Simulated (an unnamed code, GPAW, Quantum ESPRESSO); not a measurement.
# Photoemission of the MXene Zr3N2 with OH ends, part 3 of 9

What would XPS and angle-resolved spectra of the MXene Zr3N2 with OH ends look like?

unnamed code, Quantum ESPRESSO 7.5 and GPAW 26.7.0; DFT, PBE, plane-wave PAW, default files, scalar-relativistic (the session's first sound run).

So far, work function, upper face (eV): step 2 (relaxing the atoms) 2.34.

### Step 3. Layer-resolved bands, DOS and potential (continued)

The intensity has structure finer than the step of the table below, so its rows give means over 1 eV, whole bins alone (the curve runs from -30.0 to 1.43 eV). Peaks (eV: height): O K -9.9: 60.0, -6.1: 99.9; O K, E along x -6.1: 148; O K, E along y -6.1: 148; O K, E along z -9.9: 176; Zr L-beta2 -5.2: 99.9, -0.7: 82.4.

Shapes are the site's partial DOS without matrix elements, which overweights lines from ligand s bands. Table of intensity by emission energy less the core level's binding energy, zero at the Fermi level; means over each step; 7 of 9 lines; values in % of the unpolarised maximum:

| emission energy less the core level's binding energy (eV) | O K | O K, E along x | O K, E along y | O K, E along z | Zr L-beta2 | N K | N K, E along x |
| --- | --- | --- | --- | --- | --- | --- | --- |
| -29 | 0.389 | 0.359 | 0.359 | 0.449 | 2.65 | 0.824 | 0.850 |
| -28 | 0.629 | 0.657 | 0.657 | 0.573 | 3.39 | 1.58 | 1.63 |
| -27 | 0.355 | 0.374 | 0.374 | 0.316 | 2.85 | 0.937 | 0.936 |
| -26 | 0.189 | 0.165 | 0.165 | 0.237 | 2.11 | 0.331 | 0.333 |
| -25 | 0.164 | 0.111 | 0.111 | 0.272 | 1.93 | 0.163 | 0.164 |
| -24 | 0.207 | 0.0964 | 0.0964 | 0.427 | 2.30 | 0.107 | 0.108 |
| -23 | 0.425 | 0.0953 | 0.0953 | 1.09 | 3.44 | 0.0853 | 0.0858 |
| -22 | 1.00 | 0.101 | 0.101 | 2.80 | 4.79 | 0.0803 | 0.0803 |
| -21 | 0.546 | 0.109 | 0.109 | 1.42 | 4.14 | 0.0725 | 0.0728 |
| -20 | 0.276 | 0.121 | 0.121 | 0.585 | 3.25 | 0.0709 | 0.0712 |
| -19 | 0.241 | 0.138 | 0.138 | 0.446 | 3.33 | 0.0747 | 0.0749 |
| -18 | 0.260 | 0.161 | 0.161 | 0.458 | 4.38 | 0.0823 | 0.0825 |
| -17 | 0.312 | 0.193 | 0.193 | 0.550 | 7.28 | 0.0946 | 0.0949 |
| -16 | 0.423 | 0.245 | 0.245 | 0.780 | 14.0 | 0.121 | 0.122 |
| -15 | 0.587 | 0.315 | 0.315 | 1.13 | 17.9 | 0.157 | 0.156 |
| -14 | 0.750 | 0.372 | 0.372 | 1.51 | 11.8 | 0.166 | 0.165 |
| -13 | 1.18 | 0.485 | 0.485 | 2.57 | 7.94 | 0.205 | 0.205 |
| -12 | 2.37 | 0.674 | 0.674 | 5.76 | 7.84 | 0.278 | 0.276 |
| -11 | 8.93 | 1.01 | 1.01 | 24.8 | 11.1 | 0.442 | 0.429 |
| -10 | 45.4 | 1.70 | 1.70 | 133 | 17.0 | 0.940 | 0.899 |
| -9 | 14.5 | 3.54 | 3.54 | 36.5 | 19.7 | 1.13 | 1.14 |
| -8 | 12.4 | 15.1 | 15.1 | 7.10 | 31.4 | 3.47 | 3.71 |
| -7 | 53.3 | 78.1 | 78.1 | 3.74 | 59.3 | 16.0 | 15.2 |
| -6 | 80.4 | 119 | 119 | 3.17 | 87.3 | 36.1 | 38.3 |
| -5 | 29.8 | 43.0 | 43.0 | 3.45 | 95.2 | 83.5 | 79.4 |
| -4 | 8.61 | 12.3 | 12.3 | 1.27 | 63.6 | 25.9 | 28.1 |
| -3 | 2.33 | 3.14 | 3.14 | 0.707 | 51.7 | 3.51 | 3.84 |
| -2 | 1.75 | 2.29 | 2.29 | 0.686 | 63.2 | 2.80 | 3.35 |
| -1 | 1.66 | 2.17 | 2.17 | 0.624 | 77.7 | 3.98 | 3.97 |
| 0 | 1.51 | 1.74 | 1.74 | 0.963 | 62.6 | 3.80 | 2.91 |

Sums over each group's atoms; left-over states aren't shared out by site. Site centres, by row:

| group | element | shell | occupied states | centre of occupied part (eV) | centre up to the window's top (eV) |
| --- | --- | --- | --- | --- | --- |
| layer 1 | H | 1s | 0.6472 | -14.41 | -9.869 |
| layer 2 | O | 2s | 1.662 | -20.91 | -19.87 |
| layer 2 | O | 2p | 5.031 | -7.397 | -7.216 |
| layer 3 | Zr | 5s | 0.4194 | -12.18 | -10.67 |
| layer 3 | Zr | 4p | 5.749 | -28.03 | -28.03 |
| layer 3 | Zr | 4d | 2.787 | -5.601 | -3.202 |
| middle | N | 2s | 2.972 | -15.34 | -15.27 |
| middle | N | 2p | 8.291 | -5.662 | -5.383 |
| middle | Zr | 5s | 0.4198 | -12.16 | -11.83 |
| middle | Zr | 4p | 5.771 | -27.58 | -27.58 |
| middle | Zr | 4d | 2.92 | -5.403 | -4.313 |
| other layers | Zr | 5s | 0.4194 | -12.18 | -10.67 |
| other layers | Zr | 4p | 5.749 | -28.03 | -28.03 |
| other layers | Zr | 4d | 2.787 | -5.601 | -3.202 |
| other layers | O | 2s | 1.662 | -20.91 | -19.87 |
| other layers | O | 2p | 5.031 | -7.397 | -7.216 |
| other layers | H | 1s | 0.6472 | -14.41 | -9.869 |

The spectra weight each projected shell by its atomic cross section (Dirac–Hartree–Slater) and angular factor, for unpolarised light with the analyser at 60° from the beam. Broadening, on top of any smearing of the DOS itself: a Gaussian of 0.2 eV and a Lorentzian of 0.05 eV plus 0.05 times the binding energy (full widths), Fermi edge at 77 K. Each atom is damped by exp[−depth/(λ cos θ)], θ = 0° from the normal, λ from the universal curve. Curves are cut 10 eV under the photon energy, above any shell that the free atom's threshold puts out of reach, or at the lower edge of the window: 11.2 eV at 21.2 eV, 30 eV at 150 eV, 30 eV at 400 eV, 30 eV at 1486.7 eV and 30 eV at 9251.7 eV. A star in tables and legends marks shells that hold the states left over by the projection (0.6 % of the filled ones), a stand-in for orbitals that the files don't project on. Dipole terms alone, which is rough above 3 keV; no background, satellites or final-state effects.

Share of each shell in the spectrum's area (%), by photon energy:

| shell | 21.2 eV | 150 eV | 400 eV | 1486.7 eV | 9251.7 eV |
| --- | --- | --- | --- | --- | --- |
| H 1s | 1.6 | 0.2 | 0.1 | 0.0 | 0.0 |
| O 2s | 0.0 | 15.3 | 11.7 | 6.7 | 4.2 |
| O 2p | 29.5 | 30.4 | 8.2 | 1.3 | 0.1 |
| Zr 5s | 0.0 | 0.3 | 0.4 | 0.6 | 1.9 |
| Zr 4p | 0.0 | 22.3 | 50.6 | 77.3 | 89.7 |
| Zr 4d | 42.8 | 10.2 | 19.0 | 9.9 | 1.8 |
| N 2s | 0.0 | 9.5 | 6.9 | 3.6 | 2.1 |
| N 2p | 26.0 | 11.7 | 3.1 | 0.4 | 0.0 |

Cross sections used, in Mb an electron:

| shell | 21.2 eV | 150 eV | 400 eV | 1486.7 eV | 9251.7 eV |
| --- | --- | --- | --- | --- | --- |
| H 1s | 1.9 | 0.0055 | 2.4e-4 | 3.0e-6 | 6.0e-9 |
| O 2s | - | 0.15 | 0.023 | 9.4e-4 | 4.8e-6 |
| O 2p | 2.7 | 0.098 | 0.0053 | 6.3e-5 | 5.3e-8 |
| Zr 5s | 0.033 | 0.0092 | 0.0021 | 2.2e-4 | 5.6e-6 |
| Zr 4p | - | 0.056 | 0.022 | 0.0024 | 2.3e-5 |
| Zr 4d | 5.5 | 0.047 | 0.015 | 5.6e-4 | 8.7e-7 |
| N 2s | - | 0.12 | 0.016 | 5.8e-4 | 2.6e-6 |
| N 2p | 3.1 | 0.053 | 0.0026 | 2.8e-5 | 2.1e-8 |

Regions along c: top from 14.1 to 21.0 Å, middle from 10.2 to 14.1 Å.

States with weight above 0.08 nearest the zero at K of the zone, within the window kept, -7.7 to 1.9 eV (levels that the program groups as degenerate share a row):

| E (eV) | weight, total | weight, top | weight, middle |
| --- | --- | --- | --- |
| -6.82 | 2.00 | 0.99 | 0.03 |
| -6.54 | 2.00 | 0.78 | 0.44 |
| -6.36 | 1.00 | 0.09 | 0.82 |
| -5.25 | 2.00 | 0.30 | 1.40 |
| -5.16 | 1.00 | 0.11 | 0.79 |
| -5.05 | 2.00 | 0.28 | 1.45 |
| 0.32 | 1.00 | 0.26 | 0.49 |
| 0.38 | 2.00 | 0.45 | 1.10 |
| 0.95 | 1.00 | 0.39 | 0.22 |
| 1.52 | 2.00 | 0.76 | 0.48 |

States with weight above 0.08 nearest the zero at Γ of the zone, within the window kept, -7.7 to 1.9 eV (levels that the program groups as degenerate share a row):

| E (eV) | weight, total | weight, top | weight, middle |
| --- | --- | --- | --- |
| -4.75 | 1.00 | 0.21 | 0.57 |
| -3.87 | 2.00 | 0.33 | 1.33 |
| -0.44 | 1.00 | 0.28 | 0.43 |
| -0.30 | 2.00 | 0.42 | 1.17 |
| -0.17 | 1.00 | 0.48 | 0.02 |
| -0.16 | 1.00 | 0.39 | 0.21 |
| 0.58 | 1.00 | 0.27 | 0.46 |
| 0.89 | 2.00 | 0.78 | 0.43 |
| 1.56 | 1.00 | 0.23 | 0.53 |
| 1.77 | 1.00 | 0.19 | 0.06 |

States with weight above 0.08 nearest the zero at M of the zone, within the window kept, -7.7 to 1.9 eV (levels that the program groups as degenerate share a row):

| E (eV) | weight, total | weight, top | weight, middle |
| --- | --- | --- | --- |
| -6.20 | 1.00 | 0.37 | 0.26 |
| -6.04 | 1.00 | 0.46 | 0.09 |
| -5.43 | 1.00 | 0.13 | 0.74 |
| -5.07 | 1.00 | 0.12 | 0.77 |
| -5.04 | 1.00 | 0.18 | 0.64 |
| -4.62 | 1.00 | 0.20 | 0.59 |
| -4.07 | 1.00 | 0.11 | 0.77 |
| -3.10 | 1.00 | 0.20 | 0.60 |
| -0.62 | 1.00 | 0.29 | 0.41 |
| 1.84 | 1.00 | 0.23 | 0.53 |

The largest force component on a free atom is 0.012 eV/Å, so the atoms are at rest for these settings too. At the Fermi level the DOS is 2.14 states/eV a cell.

Run time: 6.2 s on 8 threads of Arm Neoverse V1, shared host (unnamed code, SCF, states at listed k-points, fields at the nuclei and DOS, PBE, Zr3H2N2O2, 9 atoms, k-mesh 12×12×1, cutoff 420 eV).

(Part 3 of 9 ends here.)

[Hosts, paths, dates, database ids (printed as entryN), source tags and the programs' standing remarks are cut or masked in the printed files.]

[Maps of the electrostatic potential energy from the unnamed code leave out the sawtooth potential of an applied field or a dipole correction, so their vacuum need not be flat; work functions include it.]
